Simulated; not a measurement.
# Ti2CS2 MXene bilayer (AB) in a perpendicular field, part 2 of 3

Aim: how the Ti2CS2 MXene bilayer (AB) screens a field along its normal, and what the field does to its bands. A positive field points along +c.

Plane-wave DFT, PBE-D3(BJ), built-in PAW (set soft_1); PAW set soft_1 (the session's first sound run).

So far. Step 2 (Relaxing the slab): The lattice constant a goes from 3.100 to 3.161 Å.

**3. Atoms held, field 0**

A sawtooth potential applies the field, turning back in the middle of the vacuum. With the dipole correction the typed value is the field outside the slab. The induced dipole is small, so the SCF threshold is tight.

The cell differs from the one that the last finished run ended in (c 60.617 → 32.277 Å).

The input, input.yaml:

```yaml
crystal:
  lattice:
    - [3.1614134501, 0.0, 0.0]
    - [-1.5807067251, 2.7378643597, 0.0]
    - [0.0, 0.0, 32.2766678506]
  atoms:
    - { symbol: S, position: [0.3333333333, 0.6666666667, 0.2788391925] }
    - { symbol: Ti, position: [0.6666666667, 0.3333333333, 0.3268768319] }
    - { symbol: C, position: [0.0, 0.0, 0.3642067049] }
    - { symbol: Ti, position: [0.3333333333, 0.6666666667, 0.401734744] }
    - { symbol: S, position: [0.6666666667, 0.3333333333, 0.4493756018] }
    - { symbol: S, position: [0.6666666667, 0.3333333333, 0.5506243982] }
    - { symbol: Ti, position: [0.0, 0.0, 0.598265256] }
    - { symbol: C, position: [0.3333333333, 0.6666666667, 0.6357932951] }
    - { symbol: Ti, position: [0.6666666667, 0.3333333333, 0.6731231681] }
    - { symbol: S, position: [0.0, 0.0, 0.7211608075] }
kpoints:
  mp_grid: { grid: [18, 18, 1] }
  band_path:
    path: [[0, 0, 0], [0.5, 0, 0], [0.33333333, 0.33333333, 0], [0, 0, 0]]
    npoints: 16
hamiltonian:
  xc: pbe
  dispersion: d3bj
  pseudopotentials: { kind: paw, paw: { folder: soft_1 } }
scf:
  occupations: { method: fermi_dirac, width: 0.02585 }
  convergence: { dr2_threshold: 1.0e-10 }
efield:
  axis: 3
  dipole_correction: true
  ramp_position: 0.97
  ramp_width: 0.06
  amplitude: 0
output:
  dos: { projected: true, e_range: [-6, 5] }
  bader: true
  write_potential: true
  write_density: true
  volumetric_format: npy
  elf: true
```

Started as:

```
dft run input.yaml --threads 4 --pin off --max-ram 6144MiB --backend cpu --events-out ev --progress --plain --runs-dir out
```

Numbers of over 12 decimals in the logs are rounded to 6 here.

The program printed:

```text
[...]
Crystal: 10 atoms, lattice volume = 279.371 Å³
Basis set: ecut = 420 eV, 5411 PW (Γ)
Bands: 50, of which v1, the nominal top of the filled ones, is band 40 counted from 1 (39 counted from 0)
Symmetry: 6 space group operations
k-points: 37 of 324 (time reversal used)
[...]
SCF iter   1: F=—  HF=-14130.382669 eV  |F-HF|=—  |Δ(HF+E_count)|=         —  Δρ=8.25e-2  dr2=3.60e1  ethr=3.10e-3  p=0.000 e·Å  D=1.40e-13 V/Å  ΔV_dip=-0.00 eV  dr2_dipole=1.58e-10  V_vac-E_F(+/−)=8.53/8.53 eV  ⟨swp⟩=9.0  Hψ=9550  notcnv=0
efield: sawtooth ramp at fractional position 0.9700 (set: `efield.ramp_position`, or a place that a band, a saddle search or an elastic batch's reference lends), width 0.0600; the density the first Hamiltonian is built on has a dipole p = 0.000 e·Å; the dipole correction subtracts the counter field D = 1.40e-13 V/Å, which shifts the + side's vacuum level by -0.00 eV against the − side's; the planar-averaged density in the ramp window peaks in size at 2.5e-6 e/Å³
[...]
SCF iter   2: F=—  HF=-14149.167563 eV  |F-HF|=—  |Δ(HF+E_count)|=    1.88e1  Δρ=1.73e-1  dr2=1.33e2  ethr=3.10e-3  p=-0.000 e·Å  D=-1.53e-5 V/Å  ΔV_dip=0.00 eV  dr2_dipole=9.43e-9  V_vac-E_F(+/−)=3.83/3.83 eV  ⟨swp⟩=7.5  Hψ=6778  notcnv=0  defer=135  recentre
[...]
SCF iter  13: F=-14123.013874 eV  HF=-14123.013874 eV  |F-HF|=2.18e-11  |Δ(HF+E_count)|=  2.98e-10  Δρ=1.30e-7  dr2=3.89e-11  ethr=1.00e-12  p=0.000 e·Å  D=1.86e-9 V/Å  ΔV_dip=-0.00 eV  dr2_dipole=1.39e-14  V_vac-E_F(+/−)=6.13/6.13 eV  ⟨swp⟩=15.5  Hψ=7579  notcnv=0
SCF 1 converged in 13 iterations: F = -14123.013874 eV  dr2 = 3.89e-11
[...]
NSCF: frozen V_eff on 49 k-points
efield: sawtooth ramp at fractional position 0.9700 (kept from the solve that this one continues, or follows in the run), width 0.0600; the density the first Hamiltonian is built on has a dipole p = 0.000 e·Å; the dipole correction subtracts the counter field D = 1.86e-9 V/Å, which shifts the + side's vacuum level by -0.00 eV against the − side's; the planar-averaged density in the ramp window peaks in size at 2.1e-6 e/Å³
[...]
SCF converged after 13 iterations
Free energy (F): -14123.013874 eV
[...]
Internal energy: -14123.007382 eV  (E = F + TS)
E sigma→0 (E₀):  -14123.010628 eV
Entropy (-TS):   -0.006492 eV (-0.649 meV/atom)
Fermi energy:    2.416900 eV
Dipole field:    D = -0.000000 V/Å  (p = -0.000000 e·Å, saw-weighted, corrected)
Work function:   Φ+ = 6.1329 eV   Φ− = 6.1328 eV
Levels:          The Fermi level and band energies are counted from a zero that moves with the ramp; work functions are not
[...]
--- Band table (eV; the first three rows and the last of 37) ---
  k-point 0: bands = [... 36 lower, 3.3027, 3.3027, 3.3042, 3.3042, 3.3812, 3.6144, 3.6144, 3.6640, ... 6 higher]
  k-point 1: bands = [... 36 lower, 2.8687, 2.9063, 3.0075, 3.0237, 3.3310, 3.5045, 3.8436, 3.8649, ... 6 higher]
  k-point 2: bands = [... 36 lower, 2.1726, 2.3121, 2.6280, 2.6485, 3.2112, 3.3340, 4.0126, 4.0363, ... 6 higher]
  k-point 36: bands = [... 36 lower, 0.2000, 0.3050, 0.3050, 0.7050, 4.3778, 4.3778, 4.5594, 4.6099, ... 6 higher]
--- Bader charges: 10 sites ---
  site symbol  charge [e]  shift [e]
     0      S     -0.7819     0.0025
     1     Ti      1.6706     0.0046
     2      C     -1.7729     0.0041
     3     Ti      1.6686     0.0046
     4      S     -0.7844     0.0025
     5      S     -0.7844     0.0025
     6     Ti      1.6686     0.0046
     7      C     -1.7729     0.0041
     8     Ti      1.6706     0.0046
     9      S     -0.7819     0.0025
  estimated error of the sums over rays = 7.9e-4 e
```

It took 50 s on 4 threads of Intel Xeon Platinum 8375C at 2.90GHz (Ice Lake), shared host; peak memory 1 GiB; 3.3 min of CPU time.

Numbers from this step:

| Quantity | Value |
| --- | --- |
| energy at zero smearing | -14123.0106 eV |
| work function, upper face | 6.133 eV |
| dipole along the normal | -2.05e-7 e·Å |

Running mean over a fixed 2.5 Å (it still follows the layers) of the planar mean; the ramp of the sawtooth is left out. Electron's electrostatic potential energy less the Fermi level against z:

| z (Å) | electron's electrostatic potential energy less the Fermi level (eV) |
| --- | --- |
| 4 | 6.13 |
| 5 | 6.13 |
| 6 | 6.11 |
| 7 | 5.50 |
| 8 | 0.848 |
| 9 | -4.22 |
| 10 | -8.41 |
| 11 | -8.49 |
| 12 | -8.86 |
| 13 | -8.40 |
| 14 | -7.37 |
| 15 | -1.80 |
| 16 | 2.14 |
| 17 | -0.613 |
| 18 | -5.81 |
| 19 | -8.47 |
| 20 | -8.71 |
| 21 | -8.71 |
| 22 | -8.38 |
| 23 | -5.96 |
| 24 | -0.578 |
| 25 | 4.64 |
| 26 | 6.07 |
| 27 | 6.13 |
| 28 | 6.13 |

The density of states has structure finer than the step of the table below, so its rows give means over 0.25 eV, whole bins alone (the curve runs from -6 to 1.8 eV). Peaks (eV: height): -3.880: 22.8, -3.770: 17.7, -3.680: 11.3, -2.580: 17.3, -2.390: 15.1, -2.220: 15.9, -1.200: 11.2.

Table of density of states by energy, zero at the Fermi level; means over each step:

energy (eV), density of states (states/eV a cell) and a bar:
```
    -5.75        0.0 
    -5.50        0.5 #
    -5.25        1.7 ####
    -5.00        2.2 #####
    -4.75        3.3 #######
    -4.50        6.3 #############
    -4.25        7.3 ###############
    -4.00        5.4 ###########
    -3.75       12.5 ##########################
    -3.50        3.8 ########
    -3.25        4.8 ##########
    -3.00        7.0 ###############
    -2.75        9.1 ###################
    -2.50       14.5 ##############################
    -2.25       11.6 ########################
    -2.00        8.3 #################
    -1.75        7.6 ################
    -1.50        8.3 #################
    -1.25        9.0 ###################
    -1.00        6.5 ##############
    -0.75        5.7 ############
    -0.50        3.4 #######
    -0.25        3.0 ######
     0.00        2.5 #####
     0.25        2.5 #####
     0.50        2.8 ######
     0.75        3.5 #######
     1.00        3.1 ######
     1.25        2.3 #####
     1.50        5.0 ##########
```

Projected DOS per atom over height of the atomic layer and energy from the Fermi level. Layers: S Ti C Ti S S Ti C Ti S from below.

Values in states/eV, 22 rows by 10 columns, each cell a mean:
```
0.22 0.89 0.12 0.94 0.22 0.22 0.94 0.12 0.89 0.22
0.16 0.49 0.10 0.50 0.16 0.16 0.50 0.10 0.49 0.16
0.16 0.62 0.10 0.64 0.17 0.17 0.64 0.10 0.62 0.16
0.17 0.48 0.11 0.50 0.18 0.18 0.50 0.11 0.48 0.17
0.20 0.36 0.12 0.37 0.20 0.20 0.37 0.12 0.36 0.20
0.31 0.31 0.15 0.28 0.32 0.32 0.28 0.15 0.31 0.31
0.52 0.28 0.22 0.24 0.46 0.46 0.24 0.22 0.28 0.52
0.89 0.49 0.26 0.47 0.87 0.87 0.47 0.26 0.49 0.89
1.31 0.54 0.37 0.55 1.31 1.31 0.55 0.37 0.54 1.31
1.33 0.47 0.43 0.57 1.23 1.23 0.57 0.43 0.47 1.33
1.27 0.55 0.54 0.57 0.89 0.89 0.57 0.54 0.55 1.27
0.99 1.13 1.59 1.13 1.07 1.07 1.13 1.59 1.13 0.99
1.27 1.28 1.69 1.06 0.95 0.95 1.06 1.69 1.28 1.27
0.58 0.44 0.76 0.58 1.02 1.02 0.58 0.76 0.44 0.58
0.55 0.32 0.39 0.31 0.56 0.56 0.31 0.39 0.32 0.55
1.28 0.59 1.33 0.54 1.07 1.07 0.54 1.33 0.59 1.28
0.75 0.41 0.65 0.42 0.80 0.80 0.42 0.65 0.41 0.75
0.91 0.47 0.54 0.50 1.15 1.15 0.50 0.54 0.47 0.91
0.35 0.25 0.34 0.27 0.49 0.49 0.27 0.34 0.25 0.35
0.17 0.16 0.23 0.18 0.26 0.26 0.18 0.23 0.16 0.17
0.06 0.05 0.07 0.06 0.09 0.09 0.06 0.07 0.05 0.06
0.00 0.00 0.00 0.00 0.00 0.00 0.00 0.00 0.00 0.00
```
Columns: height of the atomic layer (Å) from 9 to 23.3 (not evenly spaced); rows upwards: energy from the Fermi level (eV) from -5.96 to 1.78.

The electronic bands at the labelled points (eV, zero at the Fermi level):

| point | band 37 | band 38 | band 39 | band 40 | band 41 | band 42 | band 43 | band 44 |
| --- | --- | --- | --- | --- | --- | --- | --- | --- |
| Γ | 0.89 | 0.89 | 0.89 | 0.89 | 0.96 | 1.20 | 1.20 | 1.25 |
| halfway | -1.01 | -0.65 | -0.36 | -0.33 | 0.11 | 0.23 | 1.87 | 1.88 |
| M | -1.28 | -1.20 | -0.55 | -0.40 | -0.36 | -0.34 | 2.09 | 2.10 |
| halfway | -2.07 | -1.86 | -1.70 | -1.38 | 0.81 | 0.90 | 2.47 | 2.49 |
| K | -2.22 | -2.11 | -2.11 | -1.71 | 1.96 | 1.96 | 2.14 | 2.19 |
| halfway | -1.31 | -1.16 | -1.07 | -0.89 | 1.04 | 1.17 | 1.17 | 1.28 |
| Γ | 0.89 | 0.89 | 0.89 | 0.89 | 0.96 | 1.20 | 1.20 | 1.25 |

Valence density in the ca plane at fractional y = 0.667, with atoms of S and Ti and C within 0.2 Å of it. It is the smooth field of the valence electrons, not physical close to the nuclei.

Ten steps, logarithmic in the rise over the least value, from '0' (0 e/Å³) to '9' (10 e/Å³), each cell a mean:
```
33222334321001234433332222333344321000000000
33222334321001234433332222333344321000000000
33333333321001123332223333322333321000000000
23676422210000112222234554322222110000000000
25899621110000011111235665421111100000000000
25899621100000001111235665421111100000000000
24677422210000112221234554321222110000000000
33333333321000123332223333222233221000000000
```
Columns run along c (16.0 Å, from fractional 0.37 to 0.86 of the cell), rows up along a (3.2 Å). Atoms in or near the plane, at fractional coordinates: Ti at (0.40, 0.33), C at (0.64, 0.33).

Electrostatic potential energy in the ca plane at fractional y = 0.667, with atoms of S and Ti and C within 0.2 Å of it. With pseudopotentials it is smooth inside the atoms' cores, unlike the true potential.

Values in eV, 5 rows by 16 columns, each cell a mean:
```
  9   9   9   9   9   8   7   5  -5  -5   2   2  -2   2   7   2
  9   9   9   9   9   8   6  -1  -2  -2   0  -6   0   4   8   4
  9   9   9   9   9   8  -4 -31  -3   3 -12 -33  -3   7   8   7
  9   9   9   9   9   8  -7 -34  -5   4 -15 -37  -5   7   8   7
  9   9   9   9   9   8   3 -11  -1   1  -3 -16   0   5   8   6
```
Columns run along c (16.0 Å, from fractional 0.06 to 0.55 of the cell; values clipped at the 3rd and 97th percentile), rows up along a (3.2 Å). Atoms in or near the plane, at fractional coordinates: S at (0.28, 0.33), Ti at (0.40, 0.33).

ELF in the ca plane at fractional y = 0.667, with atoms of S and Ti and C within 0.2 Å of it. It is the smooth field of the valence electrons, not physical close to the nuclei.

Values, 5 rows by 16 columns, each cell a mean:
```
0.00 0.00 0.00 0.00 0.00 0.01 0.11 0.29 0.13 0.32 0.64 0.28 0.73 0.72 0.15 0.73
0.00 0.00 0.00 0.00 0.00 0.09 0.47 0.65 0.27 0.28 0.46 0.20 0.60 0.58 0.10 0.56
0.00 0.00 0.00 0.00 0.02 0.39 0.86 0.54 0.57 0.20 0.29 0.63 0.25 0.18 0.02 0.13
0.00 0.00 0.00 0.00 0.03 0.45 0.88 0.33 0.62 0.20 0.32 0.69 0.18 0.09 0.01 0.04
0.00 0.00 0.00 0.00 0.01 0.19 0.69 0.78 0.39 0.25 0.34 0.30 0.46 0.44 0.06 0.40
```
Columns run along c (16.0 Å, from fractional 0.06 to 0.55 of the cell), rows up along a (3.2 Å). Atoms in or near the plane, at fractional coordinates: S at (0.28, 0.33), Ti at (0.40, 0.33).

The work function of the upper face is 6.13 eV.

**4. Single point, field 0.1 V/Å**

input.yaml: that of step 3 with these lines changed.

```diff
@@ -31,8 +31,6 @@
   dipole_correction: true
-  ramp_position: 0.97
-  ramp_width: 0.06
-  amplitude: 0
+  ramp_position: 0.9535
+  ramp_width: 0.0929
+  amplitude: 0.1
 output:
-  dos: { projected: true, e_range: [-6, 5] }
-  bader: true
   write_potential: true
@@ -40,2 +38 @@
   volumetric_format: npy
-  elf: true
```

The program printed:

```text
[...]
Crystal: 10 atoms, lattice volume = 279.371 Å³
Basis set: ecut = 420 eV, 5411 PW (Γ)
Bands: 50, of which v1, the nominal top of the filled ones, is band 40 counted from 1 (39 counted from 0)
Symmetry: 6 space group operations
k-points: 37 of 324 (time reversal used)
[...]
k-point 0: bands = [... 36 lower, 3.3014, 3.3014, 3.3053, 3.3053, 3.3810, 3.6140, 3.6140, 3.6641, ... 6 higher]
  k-point 1: bands = [... 36 lower, 2.8684, 2.9063, 3.0070, 3.0239, 3.3308, 3.5044, 3.8432, 3.8647, ... 6 higher]
  k-point 2: bands = [... 36 lower, 2.1725, 2.3120, 2.6275, 2.6487, 3.2110, 3.3340, 4.0122, 4.0364, ... 6 higher]
  k-point 36: bands = [... 36 lower, 0.2019, 0.2929, 0.3168, 0.7049, 4.3748, 4.3806, 4.5592, 4.6076, ... 6 higher]
[key lines of the parts left out:]
SCF converged after 13 iterations
Free energy (F): -14123.017762 eV
Fermi energy:    2.416741 eV
Dipole field:    D = 0.050368 V/Å  (p = 0.077763 e·Å, saw-weighted, corrected)
```

Wall time 25 s (4 threads); peak memory 0.95 GiB; 98 s of CPU time.

The dipole is 0.0778 e·Å.

**5. Single point, field -0.1 V/Å**

input.yaml: that of step 4 with these lines changed.

```diff
@@ -33,3 +33,3 @@
   ramp_width: 0.0929
-  amplitude: 0.1
+  amplitude: -0.1
 output:
```

The program printed:

```text
[...]
Crystal: 10 atoms, lattice volume = 279.371 Å³
Basis set: ecut = 420 eV, 5411 PW (Γ)
Bands: 50, of which v1, the nominal top of the filled ones, is band 40 counted from 1 (39 counted from 0)
Symmetry: 6 space group operations
k-points: 37 of 324 (time reversal used)
[...]
k-point 0: bands = [... 36 lower, 3.3012, 3.3012, 3.3051, 3.3051, 3.3808, 3.6139, 3.6139, 3.6639, ... 6 higher]
  k-point 1: bands = [... 36 lower, 2.8682, 2.9061, 3.0069, 3.0238, 3.3306, 3.5042, 3.8430, 3.8645, ... 6 higher]
  k-point 2: bands = [... 36 lower, 2.1724, 2.3119, 2.6274, 2.6485, 3.2108, 3.3338, 4.0120, 4.0363, ... 6 higher]
  k-point 36: bands = [... 36 lower, 0.2017, 0.2927, 0.3167, 0.7047, 4.3746, 4.3804, 4.5591, 4.6074, ... 6 higher]
[key lines of the parts left out:]
SCF converged after 13 iterations
Free energy (F): -14123.017762 eV
Fermi energy:    2.416581 eV
Dipole field:    D = -0.050368 V/Å  (p = -0.077763 e·Å, saw-weighted, corrected)
```

Elapsed: 25 s, on 4 threads; peak memory 0.95 GiB; 97 s of CPU time.

The dipole is -0.0778 e·Å.

**6. Atoms held, field 0.2 V/Å**

input.yaml: that of step 5 with these lines changed.

```diff
@@ -33,3 +33,3 @@
   ramp_width: 0.0929
-  amplitude: -0.1
+  amplitude: 0.2
 output:
```

The program printed:

```text
[...]
Crystal: 10 atoms, lattice volume = 279.371 Å³
Basis set: ecut = 420 eV, 5411 PW (Γ)
Bands: 50, of which v1, the nominal top of the filled ones, is band 40 counted from 1 (39 counted from 0)
Symmetry: 6 space group operations
k-points: 37 of 324 (time reversal used)
[...]
k-point 0: bands = [... 36 lower, 3.2991, 3.2991, 3.3065, 3.3065, 3.3803, 3.6128, 3.6128, 3.6642, ... 6 higher]
  k-point 1: bands = [... 36 lower, 2.8673, 2.9063, 3.0055, 3.0243, 3.3301, 3.5040, 3.8420, 3.8638, ... 6 higher]
  k-point 2: bands = [... 36 lower, 2.1721, 2.3118, 2.6261, 2.6491, 3.2103, 3.3336, 4.0109, 4.0366, ... 6 higher]
  k-point 36: bands = [... 36 lower, 0.2033, 0.2803, 0.3282, 0.7044, 4.3713, 4.3829, 4.5586, 4.6048, ... 6 higher]
[key lines of the parts left out:]
SCF converged after 13 iterations
Free energy (F): -14123.029427 eV
Fermi energy:    2.416104 eV
Dipole field:    D = 0.100739 V/Å  (p = 0.155531 e·Å, saw-weighted, corrected)
```

The job ended after 25 s (4 threads; peak memory 0.94 GiB; 98 s of CPU time).

The dipole is 0.156 e·Å.

**7. Single point, field -0.2 V/Å**

input.yaml: that of step 6 with these lines changed.

```diff
@@ -33,3 +33,3 @@
   ramp_width: 0.0929
-  amplitude: 0.2
+  amplitude: -0.2
 output:
```

The program printed:

```text
[...]
Crystal: 10 atoms, lattice volume = 279.371 Å³
Basis set: ecut = 420 eV, 5411 PW (Γ)
Bands: 50, of which v1, the nominal top of the filled ones, is band 40 counted from 1 (39 counted from 0)
Symmetry: 6 space group operations
k-points: 37 of 324 (time reversal used)
[...]
k-point 0: bands = [... 36 lower, 3.2987, 3.2987, 3.3062, 3.3062, 3.3799, 3.6125, 3.6125, 3.6638, ... 6 higher]
  k-point 1: bands = [... 36 lower, 2.8670, 2.9059, 3.0052, 3.0240, 3.3298, 3.5037, 3.8417, 3.8635, ... 6 higher]
  k-point 2: bands = [... 36 lower, 2.1718, 2.3115, 2.6258, 2.6487, 3.2099, 3.3333, 4.0106, 4.0363, ... 6 higher]
  k-point 36: bands = [... 36 lower, 0.2030, 0.2800, 0.3279, 0.7040, 4.3709, 4.3826, 4.5582, 4.6045, ... 6 higher]
[key lines of the parts left out:]
SCF converged after 13 iterations
Free energy (F): -14123.029427 eV
Fermi energy:    2.415783 eV
Dipole field:    D = -0.100739 V/Å  (p = -0.155532 e·Å, saw-weighted, corrected)
```

Elapsed: 26 s, on 4 threads; peak memory 0.94 GiB; 99 s of CPU time.

The dipole is -0.156 e·Å.

**8. Single point, field 0.35 V/Å**

input.yaml: that of step 7 with these lines changed.

```diff
@@ -33,4 +33,6 @@
   ramp_width: 0.0929
-  amplitude: -0.2
+  amplitude: 0.35
 output:
+  dos: { projected: true, e_range: [-6, 5] }
+  bader: true
   write_potential: true
@@ -38 +40,2 @@
   volumetric_format: npy
+  elf: true
```

The program printed:

```text
[...]
Crystal: 10 atoms, lattice volume = 279.371 Å³
Basis set: ecut = 420 eV, 5411 PW (Γ)
Bands: 50, of which v1, the nominal top of the filled ones, is band 40 counted from 1 (39 counted from 0)
Symmetry: 6 space group operations
k-points: 37 of 324 (time reversal used)
[...]
--- Bader charges: 10 sites ---
  site symbol  charge [e]  shift [e]
     0      S     -0.7973     0.0025
     1     Ti      1.6705     0.0046
     2      C     -1.7739     0.0041
     3     Ti      1.6686     0.0046
     4      S     -0.7845     0.0025
     5      S     -0.7843     0.0025
     6     Ti      1.6686     0.0046
     7      C     -1.7719     0.0041
     8     Ti      1.6706     0.0046
     9      S     -0.7665     0.0025
  estimated error of the sums over rays = 7.8e-4 e
[key lines of the parts left out:]
SCF converged after 14 iterations
Free energy (F): -14123.061508 eV
Fermi energy:    2.414243 eV
Dipole field:    D = 0.176313 V/Å  (p = 0.272210 e·Å, saw-weighted, corrected)
```

It took 51 s on 4 threads; peak memory 0.98 GiB; 3.3 min of CPU time.

The dipole is 0.272 e·Å.

[end of part 2 of 3]

[Logs are printed without paths, hosts, clocks, repeated set-up lines and the standing remarks that a program may print on its own settings, such as how far it seeks lower states.]

[Hosts, paths, dates, database ids (printed as entryN), source tags and the programs' standing remarks are cut or masked in the printed files.]

[Maps of the electrostatic potential energy from the program leave out the sawtooth potential of an applied field or a dipole correction, so their vacuum need not be flat; planar profiles and work functions include it.]

[The density of states shown here was stored with 400 of the rows of the run's finer table, so its peaks can read low, often by over a quarter, or be missed, and its means over a window can be off by a tenth or more.]
